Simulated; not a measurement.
## Pt(100) / 4 layers LiH / Pd(100) under bias

Aim: the current through Pt(100) / 4 layers LiH / Pd(100) against voltage, with the density solved under bias.

Program: an electronic-structure code. Level of theory: plane-wave DFT, PBE+D3(BJ), PAW files; relaxation of a short slab with its lowest layers held; PAW set soft_1, in the first sound run; inputs show where later runs differ. Results are calculated unless marked as measured.

## Step 1: Set-up

The cell holds 16 atoms: 4 Pt, 4 H, 4 Li and 4 Pd. Cell: a = 2.773 Å, b = 2.773 Å, c = 36.861 Å, α = 90.0°, β = 90.0°, γ = 90.0°. It derives from LiH and Pd and Pt. Vacuum lies along c.

## Step 2: Relaxing the junction's middle

The distances at the junction aren't known in advance. A short slab of four layers a side finds them cheaply; its lowest layers are held. D3(BJ) dispersion is added in case the barrier binds weakly; it also acts between the metal's atoms, where it tends to overbind.

Input file input.yaml:

```yaml
crystal:
  lattice:
    - [2.7731313745, 0.0, 0.0]
    - [0.0, 2.7731313745, 0.0]
    - [0.0, 0.0, 36.8606282853]
  atoms:
    - { symbol: Pt, position: [0.5, 0.5, 0.1627753047] }
    - { symbol: Pt, position: [0.0, 0.0, 0.2159729872] }
    - { symbol: Pt, position: [0.5, 0.5, 0.2691706697] }
    - { symbol: Pt, position: [0.0, 0.0, 0.3223683522] }
    - { symbol: H, position: [0.0, 0.0, 0.3749058638] }
    - { symbol: Li, position: [0.5, 0.5, 0.3749058638] }
    - { symbol: H, position: [0.5, 0.5, 0.4325666538] }
    - { symbol: Li, position: [0.0, 0.0, 0.4325666538] }
    - { symbol: H, position: [0.0, 0.0, 0.4902274439] }
    - { symbol: Li, position: [0.5, 0.5, 0.4902274439] }
    - { symbol: H, position: [0.5, 0.5, 0.5478882339] }
    - { symbol: Li, position: [0.0, 0.0, 0.5478882339] }
    - { symbol: Pd, position: [0.5, 0.5, 0.6001188135] }
    - { symbol: Pd, position: [0.0, 0.0, 0.65202489] }
    - { symbol: Pd, position: [0.5, 0.5, 0.7039309665] }
    - { symbol: Pd, position: [0.0, 0.0, 0.755837043] }
kpoints:
  mp_grid: { grid: [9, 9, 1] }
hamiltonian:
  xc: pbe
  dispersion: d3bj
  pseudopotentials: { kind: paw, paw: { folder: soft_1 } }
scf:
  occupations: { method: fermi_dirac, width: 0.1 }
relax:
  f_tol: 0.03
  max_steps: 80
  constraints: [{ sites: [0, 1] }]
output:
  write_potential: true
  write_density: true
  volumetric_format: npy
```

Started as:

```bash
> dft run input.yaml --threads 4 --pin off --max-ram 15360MiB --backend cpu --events-out ev --progress --plain --runs-dir out
```

Numbers of over 12 decimals in the logs are rounded to 6 here.

Output:

```text
Engine: dft, aarch64-unknown-linux-gnu
Pseudopotentials: kind: paw
Pseudopotential: Pt, paw, valence charge 18, recommended cutoff 420 eV (normal), soft_1/Pt.paw
Pseudopotential: H, paw, valence charge 1, recommended cutoff 420 eV (normal), soft_1/H.paw
Pseudopotential: Li, paw, valence charge 3, recommended cutoff 420 eV (normal), soft_1/Li.paw
Pseudopotential: Pd, paw, valence charge 18, recommended cutoff 420 eV (normal), soft_1/Pd.paw
Functional definition: PBE
  parameter kappa = 0.804
  parameter beta = 0.066725
  exchange = pbe_x(kappa = kappa, mu = beta*pi^2/3)
  correlation = pbe_c(beta = beta)
Crystal: 16 atoms, lattice volume = 283.468 Å³
Basis set: ecut = 420 eV, 5647 PW (Γ), exchange–correlation on 40×40×500 points (8 copies of the dense FFT grid, shifted against one another)
Bands: 96, of which v1, the nominal top of the filled ones, is band 80 counted from 1 (79 counted from 0)
Symmetry: 8 space group operations
Space group: P4mm (ITA 99), of the structure as read, at distance tolerance 6.6e-5 Å
k-points: 15 of 81
Non-local potential: Pt, projectors of the file, l = 0: 3, l = 1: 2, l = 2: 2, l = 3: 1
Non-local potential: H, projectors of the file, l = 0: 2, l = 1: 1
Non-local potential: Li, projectors of the file, l = 0: 3, l = 1: 2, l = 2: 1
Non-local potential: Pd, projectors of the file, l = 0: 2, l = 1: 2, l = 2: 2, l = 3: 1
PAW form: soft (Blöchl's): semilocal exchange-correlation on the pseudo side does not see the compensation charge
PAW one-centre angular grid: Pt, 590 points (default); XC on 64 Gauss nodes
PAW one-centre angular grid: H, 110 points (default); XC on 64 Gauss nodes
PAW one-centre angular grid: Li, 110 points (default); XC on 96 Gauss nodes
PAW one-centre angular grid: Pd, 590 points (default); XC on 64 Gauss nodes
Initial density: superposition of atomic densities (neutral atoms: chi_scale 0, normalization atom)
Initial wavefunctions: pseudopotential atomic-orbital guess
Functional: x = pbe(κ = 0.804, μ = 0.219515), c = pbe(β = 0.066725)
SCF iter   1: F=—  HF=-78906.261392 eV  |F-HF|=—  |Δ(HF+E_count)|=         —  Δρ=2.07e-1  dr2=4.02e3  ethr=3.10e-3  ⟨swp⟩=10.7  Hψ=6833  notcnv=0  defer=7
preconditioner: auto → LDOS  [metal: Δε(μ)=0.020 eV  Ē_g=6.028 eV  σ=0.100 eV  W_gap=0.05  n_scr=72 (ndim 8)  ℏωp=20.7 eV  f_vac=0.325  D(μ)=10.68/eV (n_scr^D=90)  β→1.0]
SCF iter   2: F=—  HF=-78889.346401 eV  |F-HF|=—  |Δ(HF+E_count)|=    1.69e1  Δρ=1.27e-1  dr2=2.63e2  ethr=3.10e-3  ⟨swp⟩=4.1  Hψ=3992  notcnv=0  defer=16
SCF iter   3: F=—  HF=-78884.797368 eV  |F-HF|=—  |Δ(HF+E_count)|=    4.55e0  Δρ=6.43e-2  dr2=2.57e2  ethr=3.10e-3  ⟨swp⟩=3.7  Hψ=3766  notcnv=0  defer=60
SCF iter   4: F=—  HF=-78880.799461 eV  |F-HF|=—  |Δ(HF+E_count)|=    4.00e0  Δρ=1.82e-2  dr2=9.69e0  ethr=3.10e-3  ⟨swp⟩=2.7  Hψ=2209  notcnv=0  defer=54
SCF iter   5: F=—  HF=-78880.580346 eV  |F-HF|=—  |Δ(HF+E_count)|=   2.19e-1  Δρ=9.81e-3  dr2=1.24e0  ethr=3.10e-3  ⟨swp⟩=2.0  Hψ=1636  notcnv=0  defer=55
SCF iter   6: F=—  HF=-78880.562391 eV  |F-HF|=—  |Δ(HF+E_count)|=   1.80e-2  Δρ=4.98e-3  dr2=1.65e0  ethr=7.73e-4  ⟨swp⟩=2.5  Hψ=1780  notcnv=0  defer=53
SCF iter   7: F=—  HF=-78880.554650 eV  |F-HF|=—  |Δ(HF+E_count)|=   7.74e-3  Δρ=3.06e-3  dr2=5.97e-1  ethr=7.73e-4  ⟨swp⟩=1.3  Hψ=1447  notcnv=0  defer=53
SCF iter   8: F=—  HF=-78880.551051 eV  |F-HF|=—  |Δ(HF+E_count)|=   3.60e-3  Δρ=1.79e-3  dr2=1.44e-1  ethr=3.73e-4  ⟨swp⟩=1.5  Hψ=1439  notcnv=0  defer=54
SCF iter   9: F=—  HF=-78880.549933 eV  |F-HF|=—  |Δ(HF+E_count)|=   1.12e-3  Δρ=9.67e-4  dr2=3.54e-2  ethr=9.02e-5  ⟨swp⟩=1.9  Hψ=1872  notcnv=0  defer=54
SCF iter  10: F=—  HF=-78880.549074 eV  |F-HF|=—  |Δ(HF+E_count)|=   8.59e-4  Δρ=5.51e-4  dr2=6.58e-3  ethr=2.22e-5  ⟨swp⟩=1.9  Hψ=1713  notcnv=0  defer=54
SCF iter  11: F=—  HF=-78880.548532 eV  |F-HF|=—  |Δ(HF+E_count)|=   5.42e-4  Δρ=2.84e-4  dr2=9.22e-4  ethr=4.11e-6  ⟨swp⟩=1.8  Hψ=1557  notcnv=0  defer=54
SCF iter  12: F=—  HF=-78880.548501 eV  |F-HF|=—  |Δ(HF+E_count)|=   3.11e-5  Δρ=1.34e-4  dr2=1.88e-4  ethr=5.76e-7  ⟨swp⟩=1.9  Hψ=1673  notcnv=0  defer=51
SCF iter  13: F=-78880.548484 eV  HF=-78880.548498 eV  |F-HF|=1.44e-5  |Δ(HF+E_count)|=   2.39e-6  Δρ=4.30e-5  dr2=1.70e-5  ethr=1.41e-8  ⟨swp⟩=11.3  Hψ=12673  notcnv=0
SCF 1 converged in 13 iterations: F = -78880.548484 eV  dr2 = 1.70e-5
  Residual-converged pass: ⟨swp⟩=1.0  Hψ=1500  notcnv=0  max |occ|·‖R‖ = 7.0e-9 eV (tolerance 1.0e-8 eV)  dr2=1.70e-5  dr2_onsite=2.57e-7  max |Δocc| = 3.4e-11
  greatest PAW one-centre occupation: 1.000 electrons in one spin orbital (limit 2), on the Pt atom at site 2 (counted from 0), in its partial waves of l = 0
relax step   1: F+E_penalty+E_count = -78880.54848396 eV  Δ(F+E_penalty+E_count) = +0.000e0 eV  max|allowed force component| = 1.622e0 eV/Å  Δτ_max = 0.0000 Å  (13 SCF iters, dr2 threshold 2.25e-5 eV, accepted)
Initial density: handed on by an earlier stage of this run
Initial wavefunctions: those handed on with the density
iter 1 solved again at ethr=9.23e-4 eV; its pass at ethr=3.10e-3 eV (dr2=1.48e0 eV) is discarded
SCF iter   1: F=—  HF=-78880.916261 eV  |F-HF|=—  |Δ(HF+E_count)|=         —  Δρ=1.28e-2  dr2=1.42e0  ethr=9.23e-4  ⟨swp⟩=1.1  Hψ=5455  notcnv=0  defer=49
preconditioner: auto → LDOS  [metal: Δε(μ)=0.010 eV  Ē_g=6.893 eV  σ=0.100 eV  W_gap=0.02  n_scr=72 (ndim 8)  ℏωp=20.7 eV  f_vac=0.322  D(μ)=13.82/eV (n_scr^D=126)  β→1.0]
SCF iter   2: F=—  HF=-78880.879917 eV  |F-HF|=—  |Δ(HF+E_count)|=   3.63e-2  Δρ=4.88e-3  dr2=1.03e-1  ethr=8.85e-4  ⟨swp⟩=2.1  Hψ=2027  notcnv=0  defer=49
SCF iter   3: F=—  HF=-78880.871112 eV  |F-HF|=—  |Δ(HF+E_count)|=   8.80e-3  Δρ=3.41e-3  dr2=9.24e-2  ethr=6.46e-5  ⟨swp⟩=2.7  Hψ=2947  notcnv=0  defer=52
SCF iter   4: F=—  HF=-78880.855660 eV  |F-HF|=—  |Δ(HF+E_count)|=   1.55e-2  Δρ=1.37e-3  dr2=1.30e-2  ethr=5.77e-5  ⟨swp⟩=2.0  Hψ=1941  notcnv=0  defer=52
SCF iter   5: F=—  HF=-78880.853406 eV  |F-HF|=—  |Δ(HF+E_count)|=   2.25e-3  Δρ=4.58e-4  dr2=2.83e-3  ethr=8.12e-6  ⟨swp⟩=2.0  Hψ=1946  notcnv=0  defer=52
SCF iter   6: F=—  HF=-78880.853116 eV  |F-HF|=—  |Δ(HF+E_count)|=   2.90e-4  Δρ=1.50e-4  dr2=4.15e-4  ethr=1.77e-6  ⟨swp⟩=2.0  Hψ=2008  notcnv=0  defer=52
SCF iter   7: F=-78880.853015 eV  HF=-78880.853104 eV  |F-HF|=8.91e-5  |Δ(HF+E_count)|=   1.26e-5  Δρ=7.48e-5  dr2=9.34e-5  ethr=6.25e-8  ⟨swp⟩=11.3  Hψ=12753  notcnv=0
SCF 2 converged in 7 iterations: F = -78880.853015 eV  dr2 = 9.34e-5
  greatest PAW one-centre occupation: 1.000 electrons in one spin orbital (limit 2), on the Pt atom at site 1 (counted from 0), in its partial waves of l = 0
[...]
SCF iter  10: F=—  HF=-78880.905093 eV  |F-HF|=—  |Δ(HF+E_count)|=   5.70e-7  Δρ=3.35e-5  dr2=7.49e-6  ethr=4.68e-9  ⟨swp⟩=11.8  Hψ=13133  notcnv=0
SCF iter  11: F=-78880.905091 eV  HF=-78880.905092 eV  |F-HF|=9.60e-7  |Δ(HF+E_count)|=   1.38e-6  Δρ=8.45e-6  dr2=1.35e-6  ethr=4.68e-9  ⟨swp⟩=10.9  Hψ=11085  notcnv=0
SCF 3 converged in 11 iterations: F = -78880.905091 eV  dr2 = 1.35e-6
  greatest PAW one-centre occupation: 1.000 electrons in one spin orbital (limit 2), on the Pt atom at site 3 (counted from 0), in its partial waves of l = 0
relax step   3: F+E_penalty+E_count = -78880.90509094 eV  Δ(F+E_penalty+E_count) = -5.208e-2 eV  max|allowed force component| = 4.166e-1 eV/Å  Δτ_max = 0.1937 Å  (11 SCF iters, dr2 threshold 7.49e-6 eV, accepted)
[...]
relax step   4: F+E_penalty+E_count = -78880.95330872 eV  Δ(F+E_penalty+E_count) = -4.822e-2 eV  max|allowed force component| = 9.417e-2 eV/Å  Δτ_max = 0.1945 Å  (10 SCF iters, dr2 threshold 1.08e-5 eV, accepted)
[...]
relax step   5: F+E_penalty+E_count = -78880.98342123 eV  Δ(F+E_penalty+E_count) = -3.011e-2 eV  max|allowed force component| = 7.631e-2 eV/Å  Δτ_max = 0.1953 Å  (13 SCF iters, accepted)
[...]
relax step   6: F+E_penalty+E_count = -78880.99903931 eV  Δ(F+E_penalty+E_count) = -1.562e-2 eV  max|allowed force component| = 4.797e-2 eV/Å  Δτ_max = 0.1954 Å  (13 SCF iters, accepted)
[...]
relax step   7: F+E_penalty+E_count = -78880.99987270 eV  Δ(F+E_penalty+E_count) = -8.334e-4 eV  max|allowed force component| = 4.302e-2 eV/Å  Δτ_max = 0.0693 Å  (10 SCF iters, dr2 threshold 9.09e-7 eV, accepted)
SCF iter   1: F=—  HF=-78881.002347 eV  |F-HF|=—  |Δ(HF+E_count)|=         —  Δρ=1.48e-3  dr2=3.14e-2  ethr=5.04e-4  ⟨swp⟩=2.9  Hψ=2401  notcnv=0  defer=56
preconditioner: auto → LDOS  [metal: Δε(μ)=0.015 eV  Ē_g=6.987 eV  σ=0.100 eV  W_gap=0.04  n_scr=72 (ndim 8)  ℏωp=20.7 eV  f_vac=0.344  D(μ)=14.49/eV (n_scr^D=126)  β→1.0]
SCF iter   2: F=—  HF=-78881.001791 eV  |F-HF|=—  |Δ(HF+E_count)|=   5.56e-4  Δρ=8.47e-4  dr2=5.15e-3  ethr=1.96e-5  ⟨swp⟩=2.0  Hψ=2296  notcnv=0  defer=56
SCF iter   3: F=—  HF=-78881.000951 eV  |F-HF|=—  |Δ(HF+E_count)|=   8.40e-4  Δρ=3.17e-4  dr2=8.81e-4  ethr=3.22e-6  ⟨swp⟩=2.0  Hψ=2345  notcnv=0  defer=56
SCF iter   4: F=—  HF=-78881.000831 eV  |F-HF|=—  |Δ(HF+E_count)|=   1.20e-4  Δρ=1.18e-4  dr2=7.82e-5  ethr=5.51e-7  ⟨swp⟩=2.6  Hψ=2240  notcnv=0  defer=56
SCF iter   5: F=—  HF=-78881.000469 eV  |F-HF|=—  |Δ(HF+E_count)|=   3.63e-4  Δρ=5.46e-5  dr2=3.62e-5  ethr=4.89e-8  ⟨swp⟩=2.0  Hψ=1993  notcnv=0  defer=56
SCF iter   6: F=—  HF=-78881.000470 eV  |F-HF|=—  |Δ(HF+E_count)|=   1.59e-6  Δρ=3.79e-5  dr2=5.83e-6  ethr=2.26e-8  ⟨swp⟩=1.7  Hψ=1652  notcnv=0  defer=56
SCF iter   7: F=—  HF=-78881.000470 eV  |F-HF|=—  |Δ(HF+E_count)|=   1.97e-7  Δρ=1.03e-5  dr2=8.82e-7  ethr=3.64e-9  ⟨swp⟩=2.0  Hψ=2027  notcnv=0  defer=56
SCF iter   8: F=—  HF=-78881.000470 eV  |F-HF|=—  |Δ(HF+E_count)|=   1.34e-7  Δρ=6.03e-6  dr2=3.36e-7  ethr=5.51e-10  ⟨swp⟩=1.9  Hψ=1664  notcnv=0  defer=56
SCF iter   9: F=-78881.000470 eV  HF=-78881.000470 eV  |F-HF|=2.84e-8  |Δ(HF+E_count)|=   7.54e-8  Δρ=2.74e-6  dr2=5.33e-8  ethr=6.25e-11  ⟨swp⟩=8.7  Hψ=10150  notcnv=0
SCF 8 converged in 9 iterations: F = -78881.000470 eV  dr2 = 5.33e-8
relax step   8: F+E_penalty+E_count = -78881.00047014 eV  Δ(F+E_penalty+E_count) = -5.974e-4 eV  max|allowed force component| = 6.271e-3 eV/Å  Δτ_max = 0.0164 Å  (9 SCF iters, accepted)
NSCF: frozen V_eff on 15 k-points
the band table was solved once a step of the walk had ended and its energy, with any forces and stress, was formed, with the checks that follow a solve (7157 applications of the Hamiltonian). They found nothing against the state; the energy, forces and stress were not computed again (output.eigenvalues in the input reference)
WARN: The input density's exchange-correlation potential varies sharply where the density is thin. Do not read a vacuum level from v_tot or v_xc, or from such a field of the output density. On a cell that repeats whose density bears no net charge and no dipole along the vacuum's axis use v_es (v_loc + v_h of the components); under efield.dipole_correction with no amplitude use v_es + v_field, which holds any external [...]
SCF converged after 9 iterations
Free energy (F): -78881.000470 eV
Harris-Foulkes:  -78881.000470 eV  (|F-HF|=2.84e-8)
Internal energy: -78880.545733 eV  (E = F + TS)
E sigma→0 (E₀):  -78880.773102 eV
Entropy (-TS):   -0.454737 eV (-28.421 meV/atom)
Fermi energy:    7.740523 eV
--- Per-component energies (eV) ---
  E_band       = -3316.906195
  E_kinetic    = 4307.781771
  E_local      = -208267.128006  (includes V_loc(G=0)·N_el)
  E_nonlocal   = 2223.535311
  E_hartree    = 101675.620454
  E_xc         = -1556.229258
  E_vxc        = -1880.219659  (∫ρ·V_xc dr)
  E_paw        = -53279.091640  (= ΣΔE_a)
  E_vpaw       = -3052.141543  (= ΣTr[D̂ρ^β])
  E_aug_tail   = 0.002850  (compensation charges beyond the density's cutoff)
  E_ewald      = 76021.256513
  E_disp       = -6.293728  (pairwise vdW)
  E_smearing   = -0.454737  (= −TS)
  E_closure    = -0.000000  (closes the sum)
  Σ components = -78881.000470   (vs F -78881.000470, Δ=0.00e0)
--- Forces (eV/Å), atoms counted from 1 ---
  atom   1  Pt     0.00000000     0.00000000     0.12712025
  atom   2  Pt    -0.00000000    -0.00000000    -0.12877722
  atom   3  Pt     0.00000000    -0.00000000     0.00229479
  atom   4  Pt    -0.00000000    -0.00000000    -0.00151209
  atom   5  H     -0.00000000     0.00000000    -0.00110189
  atom   6  Li    -0.00000000    -0.00000000    -0.00017613
  atom   7  H      0.00000000     0.00000000     0.00111149
  atom   8  Li     0.00000000    -0.00000000     0.00149157
  atom   9  H      0.00000000    -0.00000000     0.00159597
  atom  10  Li    -0.00000000    -0.00000000    -0.00377006
  atom  11  H      0.00000000    -0.00000000     0.00565549
  atom  12  Li    -0.00000000    -0.00000000    -0.00066859
  atom  13  Pd    -0.00000000     0.00000000    -0.00627130
  atom  14  Pd     0.00000000     0.00000000     0.00261093
  atom  15  Pd     0.00000000    -0.00000000     0.00027453
  atom  16  Pd     0.00000000     0.00000000     0.00008654
  max |Σ_I F_I| component: 3.57e-5 eV/Å
--- Band table (eV; the first three rows and the last of 15) ---
  k-point 0: bands = [... 76 lower, 6.9378, 7.3321, 7.3332, 7.3565, 7.6920, 7.7526, 7.7526, 7.8374, ... 12 higher]
  k-point 1: bands = [... 76 lower, 7.0643, 7.0957, 7.1053, 7.1732, 7.5689, 7.5892, 7.6539, 7.8143, ... 12 higher]
  k-point 2: bands = [... 76 lower, 6.8469, 6.8969, 7.0172, 7.0961, 7.5544, 7.5625, 7.7937, 7.9136, ... 12 higher]
  k-point 14: bands = [... 76 lower, 8.1418, 8.1934, 8.3102, 8.5127, 8.9168, 9.5390, 9.7872, 10.2431, ... 12 higher]
--- Relaxed structure (8 steps of the walk, 8 accepted, 0 SCFs on fresh bases) ---
  F+E_penalty+E_count = -78881.00047014 eV   max|allowed force component| = 6.271e-3 eV/Å
  atoms:
    - { symbol: Pt, position: [0.500000, 0.500000, 0.1627753047] }
    - { symbol: Pt, position: [0.0, 0.0, 0.2159729872] }
    - { symbol: Pt, position: [0.500000, 0.500000, 0.269653] }
    - { symbol: Pt, position: [7.753110271990665e-18, 0, 0.325371] }
    - { symbol: H, position: [-1.0649398991879538e-17, 0, 0.370782] }
    - { symbol: Li, position: [0.500000, 0.500000, 0.370187] }
    - { symbol: H, position: [0.500000, 0.500000, 0.422694] }
    - { symbol: Li, position: [-1.9826589734092095e-17, 0, 0.424889] }
    - { symbol: H, position: [-3.632535673957573e-17, 0.0, 0.476161] }
    - { symbol: Li, position: [0.500000, 0.500000, 0.476362] }
    - { symbol: H, position: [0.500000, 0.500000, 0.528458] }
    - { symbol: Li, position: [-4.6283462802609807e-17, 0, 0.529966] }
    - { symbol: Pd, position: [0.500000, 0.500000, 0.575056] }
    - { symbol: Pd, position: [-5.977586648340012e-17, 0, 0.628878] }
    - { symbol: Pd, position: [0.500000, 0.500000, 0.681457] }
    - { symbol: Pd, position: [-5.720295847125555e-17, 0, 0.733687] }
```

Wall time 95 s (4 threads of Arm Neoverse V2, shared host); peak memory 1 GiB; 6.2 min of CPU time.

The steps of the relaxation:

```csv
step,energy less that of the first step (eV),largest force component (eV/Å)
1,0.0000,1.6220
2,-0.3045,0.3461
3,-0.3566,0.4166
4,-0.4048,0.0942
5,-0.4349,0.0763
6,-0.4506,0.0480
7,-0.4514,0.0430
8,-0.4520,0.0063
```

Forces are held to the 8 operations that the run works with; a distortion that breaks them can't arise in this run.

The atoms that moved most (Å):

```
atom     dx     dy      dz  length
Pd13  0.000  0.000  -0.924   0.924
Pd14  0.000  0.000  -0.853   0.853
Pd15  0.000  0.000  -0.828   0.828
Pd16  0.000  0.000  -0.816   0.816
 H11  0.000  0.000  -0.716   0.716
Li12  0.000  0.000  -0.661   0.661
  H9  0.000  0.000  -0.518   0.518
Li10  0.000  0.000  -0.511   0.511
```

The relaxed structure:

```cif
data_structure
_symmetry_space_group_name_H-M 'P 1'
_symmetry_Int_Tables_number 1
_cell_length_a 2.7731
_cell_length_b 2.7731
_cell_length_c 36.8606
_cell_angle_alpha 90.000
_cell_angle_beta 90.000
_cell_angle_gamma 90.000
_cell_volume 283.47
loop_
_atom_site_label
_atom_site_type_symbol
_atom_site_fract_x
_atom_site_fract_y
_atom_site_fract_z
_atom_site_occupancy
Pt1 Pt 0.50000 0.50000 0.16278 1
Pt2 Pt 0.00000 0.00000 0.21597 1
Pt3 Pt 0.50000 0.50000 0.26965 1
Pt4 Pt 0.00000 0.00000 0.32537 1
H5 H 0.00000 0.00000 0.37078 1
Li6 Li 0.50000 0.50000 0.37019 1
H7 H 0.50000 0.50000 0.42269 1
Li8 Li 0.00000 0.00000 0.42489 1
H9 H 0.00000 0.00000 0.47616 1
Li10 Li 0.50000 0.50000 0.47636 1
H11 H 0.50000 0.50000 0.52846 1
Li12 Li 0.00000 0.00000 0.52997 1
Pd13 Pd 0.50000 0.50000 0.57506 1
Pd14 Pd 0.00000 0.00000 0.62888 1
Pd15 Pd 0.50000 0.50000 0.68146 1
Pd16 Pd 0.00000 0.00000 0.73369 1
```

Numbers from this step:

| Quantity | Value |
| --- | --- |
| free energy | -78881.0005 eV |
| energy at zero smearing | -78880.7731 eV |
| Fermi energy | 7.741 eV |

The largest force component on a free atom ends at 0.0063 eV/Å, under the tolerance of 0.03, after 8 steps.

(Continued in part 2 of 2.)

[Logs are printed without paths, hosts, clocks, repeated set-up lines and the standing remarks that a program may print on its own settings, such as how far it seeks lower states.]

[Hosts, paths, dates, database ids (printed as entryN), source tags and the programs' standing remarks are cut or masked in the printed files.]
